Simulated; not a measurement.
**What other settings do to the phonons of TiC(001) slab, 2 layers**

Which inputs matter for the phonons of TiC(001) slab, 2 layers, and which break the run?

Main program and level: unnamed code; DFT PBE, scalar-relativistic, plane waves, PAW; PAW set soft_1.

## Step 1: The starting structure

The cell holds 4 atoms: 2 C and 2 Ti. Cell: a = 2.993 Å, b = 2.993 Å, c = 28.130 Å, α = 90.0°, β = 90.0°, γ = 90.0°. It derives from TiC. Vacuum lies along c.

## Step 2: Zone-centre response

The cell comes from relaxations at this level that are not shown. The zone centre comes first: it holds the modes that light can see, as far as symmetry allows. No field response is asked, since the mesh shows no gap.

Input file input.yaml:

```yaml
crystal:
  lattice:
    - [2.1161931742, 2.1161931742, 0.0]
    - [-2.1161931742, 2.1161931742, 0.0]
    - [0.0, 0.0, 28.12997146]
  atoms:
    - { symbol: C, position: [0.5, 0.5, 0.2299532549] }
    - { symbol: C, position: [0.0, 0.0, 0.3091514513] }
    - { symbol: Ti, position: [0.0, 0.0, 0.23285639] }
    - { symbol: Ti, position: [0.5, 0.5, 0.3062483162] }
  periodic: [true, true, false]
kpoints:
  mp_grid: { grid: [16, 16, 1] }
hamiltonian:
  xc: pbe
  pseudopotentials: { kind: paw, paw: { folder: soft_1 } }
scf:
  occupations: { method: methfessel_paxton, width: 0.2 }
output:
  eigenvalues: true
phonons:
  method: dfpt
```

The run is started by

```bash
$ dft run input.yaml --threads 4 --pin off --max-ram 16384MiB --backend cpu --events-out ev --progress --plain --runs-dir out
```

Numbers of over 12 decimals in the logs are rounded to 6 here.

What it wrote:

```text
Warning: crystal.symmetry: narrowed to the stabiliser of the run's FFT grids — unitary ops 16 → 8. A phonons.method: dfpt run fills in the rows of the dynamical matrix that it does not solve by its symmetry operations, which is exact only for operations that map its FFT grids onto themselves: filled in by any other, the frequencies could depend on the order in which like atoms are typed, or, by more than the grids' own error, on where the crystal sits among the grids' points. Excluded: 8 operations. The run can therefore solve more perturbations, solve them on more k-points, or both, and cost more. [rest of the remark cut]
Engine: dft, aarch64-unknown-linux-gnu
Pseudopotentials: kind: paw
Pseudopotential: C, paw, valence charge 4, recommended cutoff 420 eV (normal), soft_1/C.paw
Pseudopotential: Ti, paw, valence charge 12, recommended cutoff 420 eV (normal), soft_1/Ti.paw
Functional definition: PBE
  parameter kappa = 0.804
  parameter beta = 0.066725
  exchange = pbe_x(kappa = kappa, mu = beta*pi^2/3)
  correlation = pbe_c(beta = beta)
Crystal: 4 atoms, lattice volume = 251.947 Å³
Basis set: ecut = 420 eV, 4775 PW (Γ), exchange–correlation on 48×48×384 points (8 copies of the dense FFT grid, shifted against one another)
Bands: 20, of which v1, the nominal top of the filled ones, is band 16 counted from 1 (15 counted from 0)
Symmetry: 16 space group operations
k-points: 73 of 256 (irreducible under 2 space group operations, time reversal used)
Non-local potential: C, projectors of the file, l = 0: 2, l = 1: 2, l = 2: 1
Non-local potential: Ti, projectors of the file, l = 0: 3, l = 1: 2, l = 2: 3, l = 3: 1
PAW form: soft (Blöchl's): semilocal exchange-correlation on the pseudo side does not see the compensation charge
PAW one-centre angular grid: C, 110 points (default); XC on 64 Gauss nodes
PAW one-centre angular grid: Ti, 590 points (default); XC on 64 Gauss nodes
Initial density: superposition of atomic densities (neutral atoms: chi_scale 0, normalization atom)
Initial wavefunctions: pseudopotential atomic-orbital guess
Functional: x = pbe(κ = 0.804, μ = 0.219515), c = pbe(β = 0.066725)
SCF iter   1: F=—  HF=-5509.387080 eV  |F-HF|=—  |Δ(HF+E_count)|=         —  Δρ=8.46e-2  dr2=2.83e1  ethr=3.10e-3  ⟨swp⟩=8.9  Hψ=10868  notcnv=0
preconditioner: auto → LDOS  [insulator: Δε(μ)=0.232 eV  Ē_g=8.218 eV  σ=0.200 eV  W_gap=0.61  n_scr=16 (ndim 8)  ℏωp=9.4 eV  f_vac=0.742  D(μ)=0.08/eV (n_scr^D=2)  ε∞_Penn≈2.3  β→1.0]
SCF iter   2: F=—  HF=-5549.573153 eV  |F-HF|=—  |Δ(HF+E_count)|=    4.02e1  S|Δr|=    0.00e0  Δρ=2.75e-1  dr2=2.43e2  ethr=3.10e-3  ⟨swp⟩=7.9  Hψ=16074  notcnv=0  recentre
automatic band count: the SCF goes on with 24 bands, as 20 were too few: they end inside the smearing window of the response
SCF iter   3: F=—  HF=-5503.073392 eV  |F-HF|=—  |Δ(HF+E_count)|=    4.65e1  S|Δr|=    0.00e0  Δρ=1.86e-2  dr2=1.55e0  ethr=3.10e-3  ⟨swp⟩=7.7  Hψ=10044  notcnv=0  defer=82
SCF iter   4: F=—  HF=-5502.608681 eV  |F-HF|=—  |Δ(HF+E_count)|=   4.65e-1  S|Δr|=    0.00e0  Δρ=9.46e-3  dr2=2.37e-1  ethr=3.10e-3  ⟨swp⟩=4.3  Hψ=4332  notcnv=0  defer=130
SCF iter   5: F=—  HF=-5502.572171 eV  |F-HF|=—  |Δ(HF+E_count)|=   3.65e-2  S|Δr|=    0.00e0  Δρ=4.14e-3  dr2=4.45e-2  ethr=7.42e-4  ⟨swp⟩=3.5  Hψ=4365  notcnv=0  defer=120
SCF iter   6: F=—  HF=-5502.561994 eV  |F-HF|=—  |Δ(HF+E_count)|=   1.02e-2  S|Δr|=    0.00e0  Δρ=1.46e-3  dr2=4.30e-3  ethr=1.39e-4  ⟨swp⟩=3.5  Hψ=3316  notcnv=0  defer=120
SCF iter   7: F=—  HF=-5502.561298 eV  |F-HF|=—  |Δ(HF+E_count)|=   6.96e-4  S|Δr|=    0.00e0  Δρ=1.71e-4  dr2=9.95e-5  ethr=1.34e-5  ⟨swp⟩=3.2  Hψ=3284  notcnv=0  defer=120
SCF iter   8: F=—  HF=-5502.561300 eV  |F-HF|=—  |Δ(HF+E_count)|=   1.91e-6  S|Δr|=    0.00e0  Δρ=4.70e-5  dr2=9.28e-6  ethr=3.11e-7  ⟨swp⟩=3.9  Hψ=3672  notcnv=0  defer=120
SCF iter   9: F=—  HF=-5502.561298 eV  |F-HF|=—  |Δ(HF+E_count)|=   1.77e-6  S|Δr|=    0.00e0  Δρ=1.81e-5  dr2=6.58e-7  ethr=2.90e-8  ⟨swp⟩=3.2  Hψ=3082  notcnv=0  defer=120
SCF iter  10: F=—  HF=-5502.561392 eV  |F-HF|=—  |Δ(HF+E_count)|=   9.40e-5  S|Δr|=    0.00e0  Δρ=2.33e-6  dr2=1.10e-8  ethr=2.06e-9  ⟨swp⟩=3.0  Hψ=3442  notcnv=0  defer=120
SCF iter  11: F=—  HF=-5502.561392 eV  |F-HF|=—  |Δ(HF+E_count)|=   4.97e-9  S|Δr|=    0.00e0  Δρ=5.66e-7  dr2=9.98e-10  ethr=3.44e-11  ⟨swp⟩=4.2  Hψ=4115  notcnv=0  defer=120
SCF iter  12: F=—  HF=-5502.561392 eV  |F-HF|=—  |Δ(HF+E_count)|=  3.27e-10  S|Δr|=    0.00e0  Δρ=1.15e-7  dr2=3.46e-11  ethr=3.12e-12  ⟨swp⟩=3.1  Hψ=2933  notcnv=0  defer=120
SCF iter  13: F=-5502.561392 eV  HF=-5502.561392 eV  |F-HF|=8.19e-12  |Δ(HF+E_count)|=  1.25e-10  S|Δr|=    0.00e0  Δρ=2.36e-8  dr2=8.24e-13  ethr=1.00e-12  ⟨swp⟩=24.8  Hψ=17410  notcnv=0
SCF 1 converged in 13 iterations: F = -5502.561392 eV  dr2 = 8.24e-13
  greatest PAW one-centre occupation: 0.999 electrons in one spin orbital (limit 2), on the Ti atom at site 3 (counted from 0), in its partial waves of l = 0
DFPT response loops at Γ: preconditioner auto → none (partly filled bands, converged f_vac=0.774); β = 0.50; Broyden in place of MSR1
SCF converged after 13 iterations
Stability not checked: this state was not tested for a lower state beside it, because cold or Methfessel-Paxton smearing, or corrected tetrahedra, fill the levels in a way that the test cannot read (fill_not_monotonic; see scf.lower_state_search)
Free energy (F): -5502.561392 eV
Harris-Foulkes:  -5502.561392 eV  (|F-HF|=8.19e-12)
Internal energy: -5502.559544 eV  (E = F + TS)
E sigma→0 (E₀):  -5502.560930 eV
Entropy (-TS):   -0.001848 eV (-0.462 meV/atom)
Fermi energy:    -3.846886 eV
--- Per-component energies (eV) ---
  E_band       = -809.995489
  E_kinetic    = 730.576227
  E_local      = -60970.605925  (includes V_loc(G=0)·N_el)
  E_nonlocal   = 167.114590
  E_hartree    = 30015.320240
  E_xc         = -327.268514
  E_vxc        = -408.081773  (∫ρ·V_xc dr)
  E_paw        = -2282.130025  (= ΣΔE_a)
  E_vpaw       = -359.639013  (= ΣTr[D̂ρ^β])
  E_aug_tail   = -0.000133  (compensation charges beyond the density's cutoff)
  E_ewald      = 27164.433996
  E_smearing   = -0.001848  (= −TS)
  E_closure    = 0.000000  (closes the sum)
  Σ components = -5502.561392   (vs F -5502.561392, Δ=0.00e0)
--- Band table (eV; the first three rows and the last of 73) ---
  k-point 0: bands = [... 12 lower, -5.0563, -3.7062, -3.5119, -3.5119, -3.0162, -2.8339, -2.8339, -1.8368 (-1.8368°), ... 4 higher]
  k-point 1: bands = [... 12 lower, -5.2130, -3.9632, -3.7319, -3.3833, -3.2826, -3.0495, -2.5875, -2.0258, ... 4 higher]
  k-point 2: bands = [... 12 lower, -5.5428, -4.5358, -4.2515, -4.0035, -3.0739, -2.9484, -2.2131, -2.1237, ... 4 higher]
  k-point 72: bands = [... 12 lower, -5.2401, -5.2401, -4.4636, -4.4636, -4.0541, -4.0541, -0.6459, -0.6459, ... 4 higher]
  ° read free of the cell's end (the report's vacuum.weakly_bound_levels)
--- Phonons (Γ-DFPT): 8 representative perturbations + reference, on 73 of 256 k-points (Σ response iterations 40) ---
  ASR residual: 4.003e-5 → 0.000e0 eV/Å²; symmetrization residual: 9.037e-6 eV/Å²
  The last average, over the group as it would stand without the narrowing to the FFT grids, took up to 4.941e-7 eV/Å² of the zone centre's force constants
  ASR residual per site (eV/Å²): 8.05e-6 7.42e-6 3.93e-5 4.00e-5
  Γ frequencies (cm⁻¹): 0.00 0.00 0.00 220.10 220.10 317.36 461.44 461.44 478.83 478.83 479.46 570.57
  non-analytic LO–TO correction: not included (Born effective charges unavailable; polar crystals: no LO–TO splitting at Γ)
```

Elapsed: 93 s, on 4 threads of Arm Neoverse V2, shared host; peak memory 1.7 GiB.

Numbers from this step:

| Item | Value |
| --- | --- |
| gap on the k-mesh | 0 eV |
| sum-rule residual before enforcement | 4.00e-5 eV/Å² |
| point group | 4/mmm |
| area per atom | 2.239 Å² |
| highest optical mode at the zone centre (no LO-TO term) | 570.6 cm⁻¹ |
| lowest optical zone-centre mode | 220.1 cm⁻¹ |

Patterns of degenerate modes are one choice out of their space. Modes at Γ, with each element's share of the kinetic energy:

| mode | frequency (cm⁻¹) | symmetry | C % | Ti % |
| --- | --- | --- | --- | --- |
| 1 | 0.0 | acoustic | 20 | 80 |
| 2 | 0.0 | acoustic | 20 | 80 |
| 3 | 0.0 | acoustic | 20 | 80 |
| 4 | 220.1 | Eg | 8 | 92 |
| 5 | 220.1 | Eg | 8 | 92 |
| 6 | 317.4 | A1g | 6 | 94 |
| 7 | 461.4 | Eg | 92 | 8 |
| 8 | 461.4 | Eg | 92 | 8 |
| 9 | 478.8 | Eu | 80 | 20 |
| 10 | 478.8 | Eu | 80 | 20 |
| 11 | 479.5 | A1g | 94 | 6 |
| 12 | 570.6 | A2u | 80 | 20 |

Displacements in mode 4 (220.1 cm⁻¹), the largest set to 1:
```
C1   0.00 -0.59  0.00
C2   0.00  0.59  0.00
Ti3  0.00 -1.00  0.00
Ti4  0.00  1.00  0.00
```

Displacements in mode 9 (478.8 cm⁻¹), the largest set to 1:
```
C1   0.00  1.00  0.00
C2   0.00  1.00  0.00
Ti3  0.00 -0.25  0.00
Ti4  0.00 -0.25  0.00
```

Before it was imposed, the acoustic sum rule was missed by 4.0e-5 eV/Å². Small misses are needed for a sound result but don't prove that mesh and cutoff are converged. The lowest optical mode is real, 220 cm⁻¹.

## Step 3: Response at finite wavevector

Stability and thermal properties need the whole zone. Linear response on a 4×4×1 q mesh gives force constants as far as a supercell of that size would.

Changes to input.yaml since step 2:

```diff
@@ -22 +22,6 @@
   method: dfpt
+  qmesh: [4, 4, 1]
+  temperatures: { t_max: 1000, t_step: 50 }
+  qpath:
+    path: [[0.0, 0.0, 0.0], [0.0, 0.5, 0.0], [0.5, 0.5, 0.0], [0.0, 0.0, 0.0]]
+    npoints: 10
```

What it wrote:

```text
[...]
Crystal: 4 atoms, lattice volume = 251.947 Å³
Basis set: ecut = 420 eV, 4775 PW (Γ), exchange–correlation on 48×48×384 points (8 copies of the dense FFT grid, shifted against one another)
Bands: 20, of which v1, the nominal top of the filled ones, is band 16 counted from 1 (15 counted from 0)
Symmetry: 16 space group operations
k-points: 45 of 256 (irreducible under 8 space group operations)
[...]
SCF iter   1: F=—  HF=-5509.387166 eV  |F-HF|=—  |Δ(HF+E_count)|=         —  Δρ=8.46e-2  dr2=2.83e1  ethr=3.10e-3  ⟨swp⟩=9.1  Hψ=6741  notcnv=0
[...]
SCF iter  13: F=-5502.561392 eV  HF=-5502.561392 eV  |F-HF|=3.64e-12  |Δ(HF+E_count)|=  1.24e-10  S|Δr|=    0.00e0  Δρ=1.98e-8  dr2=4.73e-13  ethr=1.00e-12  ⟨swp⟩=24.8  Hψ=10527  notcnv=0
SCF 1 converged in 13 iterations: F = -5502.561392 eV  dr2 = 4.73e-13
[...]
phonons: the bands overlap, so this run is a metal and interpolates without the dipole-dipole term. If the crystal is really an insulator or semiconductor, its LO-TO splitting is missing
NSCF: frozen V_eff on 45 k-points
[...]
DFPT response loops at q = (0, 0, 0) (fractional): preconditioner auto → none (partly filled bands, converged f_vac=0.774); β = 0.50; Broyden in place of MSR1
[...]
SCF converged after 13 iterations
[...]
Free energy (F): -5502.561392 eV
[...]
Internal energy: -5502.559544 eV  (E = F + TS)
E sigma→0 (E₀):  -5502.560930 eV
Entropy (-TS):   -0.001848 eV (-0.462 meV/atom)
Fermi energy:    -3.846886 eV
[...]
--- Band table (eV; the first three rows and the last of 45) ---
  k-point 0: bands = [... 12 lower, -5.0564, -3.7062, -3.5119, -3.5119, -3.0162, -2.8339, -2.8339, -1.8368 (-1.8368°), ... 4 higher]
  k-point 1: bands = [... 12 lower, -5.2130, -3.9632, -3.7319, -3.3833, -3.2826, -3.0495, -2.5875, -2.0258, ... 4 higher]
  k-point 2: bands = [... 12 lower, -5.5428, -4.5358, -4.2515, -4.0035, -3.0739, -2.9484, -2.2131, -2.1237, ... 4 higher]
  k-point 44: bands = [... 12 lower, -5.2401, -5.2401, -4.4636, -4.4636, -4.0541, -4.0541, -0.6459, -0.6459, ... 4 higher]
  ° read free of the cell's end (the report's vacuum.weakly_bound_levels)
--- Phonons (Γ-DFPT): 8 representative perturbations + reference (Σ response iterations 40) ---
  ASR residual: 1.456e-5 → 0.000e0 eV/Å²; symmetrization residual: 4.088e-6 eV/Å²
[...]
ASR residual per site (eV/Å²): 8.64e-6 4.95e-6 1.46e-5 1.10e-5
[...]
--- Phonons (arbitrary-q DFPT): 6 irreducible q on the 4×4×1 mesh ---
  q = [0.0000, 0.0000, 0.0000] (star 1, of the zone-centre solve; hermiticity 5.34e-7, symmetrization 5.87e-14, taken by the last average 1.97e-7): -0.00 0.00 0.00 220.10 220.10 317.36 461.44 461.44 478.83 478.83 479.46 570.57
  q = [0.0000, 0.2500, 0.0000] (star 4, 8 solved perturbations in 1600 linear systems a pass and spin channel, the states on 256 of 256 k-point pairs; hermiticity 3.68e-7, symmetrization 6.44e-11, taken by the last average 1.71e-7): 107.38 178.26 260.90 265.53 324.61 355.99 478.50 478.60 520.89 546.29 654.06 661.93
[...]
q = [0.2500, 0.2500, 0.0000] (star 4, 12 solved perturbations on 136 of 256 k-point pairs; hermiticity 1.46e-7, symmetrization 1.01e-10, taken by the last average 1.32e-7): 146.40 235.16 277.53 310.24 334.17 369.83 443.30 457.15 549.98 568.51 677.12 680.59
[...]
sum rule: each row above includes the acoustic sum rule's correction from the zone centre's row sums; it moved no ω² by more than (0.44 cm⁻¹)²
  mesh force constants: q→R imaginary residual 1.57e-18; ASR residual 1.456e-5 → 0.000e0 eV/Å²; symmetrization residual 3.553e-15 eV/Å²
  interpolated dispersion: 31 rows × 12 modes
  density of states and harmonic sums: on the 24×24×1 q-mesh, interpolated from the force constants of a 4×4×1 supercell (no non-analytic term)
  largest difference from the sums on the solved wave vectors: F 4.17e-2 eV, S 5.74e-5 and C_V 1.57e-5 eV/K
  zero-point energy: 0.310445 eV/cell   skipped modes (ω ≤ 0): 3   left out of the sums: 4.34e-4 of the cell's modes: C_V's classical limit lies that fraction below 3 k_B per atom; for a crystal, a wire or a layer, F and S can be off by more, and a phonons.interpolated_qmesh denser along its periods is the remedy for the sampling
```

Run time: 15 min. Hardware: 4 threads; peak memory 3.2 GiB.

Numbers from this step:

- sum-rule residual before enforcement: 1.46e-5 eV/Å²
- lowest frequency on the path: 0 cm⁻¹
- highest frequency on the path or at a solved wavevector: 728.1 cm⁻¹
- mean frequency: 417.3 cm⁻¹
- lowest mode on the q mesh (acoustic modes at Γ apart): 107.4 cm⁻¹
- zero-point energy per atom: 77.61 meV
- heat capacity at 300 K: 17.80 J/(mol atoms K)
- vibrational entropy at 300 K: 14.31 J/(mol atoms K)

Frequencies (cm⁻¹) solved at each irreducible wavevector; negative means imaginary. Frequencies by wavevector, by row:

| q in reciprocal lattice units | star | mode 1 | mode 2 | mode 3 | mode 4 | mode 10 | mode 11 | mode 12 |
| --- | --- | --- | --- | --- | --- | --- | --- | --- |
| 0 0 0 | 1 | 0 | 0 | 0 | 220.1 | 478.8 | 479.5 | 570.6 |
| 0 0.25 0 | 4 | 107.4 | 178.3 | 260.9 | 265.5 | 546.3 | 654.1 | 661.9 |
| 0 -0.5 0 | 2 | 235.7 | 235.7 | 260.1 | 260.1 | 568.3 | 728.1 | 728.1 |
| 0.25 0.25 0 | 4 | 146.4 | 235.2 | 277.5 | 310.2 | 568.5 | 677.1 | 680.6 |
| 0.25 -0.5 0 | 4 | 240 | 240 | 315.7 | 315.7 | 596 | 665.9 | 665.9 |
| -0.5 -0.5 0 | 1 | 256.8 | 256.8 | 336.7 | 336.7 | 595.2 | 619.5 | 619.5 |

Symmetry leaves 6 wavevectors to solve. The lowest mode among them, the acoustic zeros apart, lies at q = (0, 0.25, 0) and is real, 107 cm⁻¹.

(Part 1 of 2 ends here.)

[Logs are printed without paths, hosts, clocks, repeated set-up lines and the standing remarks that a program may print on its own settings, such as how far it seeks lower states.]

[Hosts, paths, dates, database ids (printed as entryN), source tags and the programs' standing remarks are cut or masked in the printed files.]
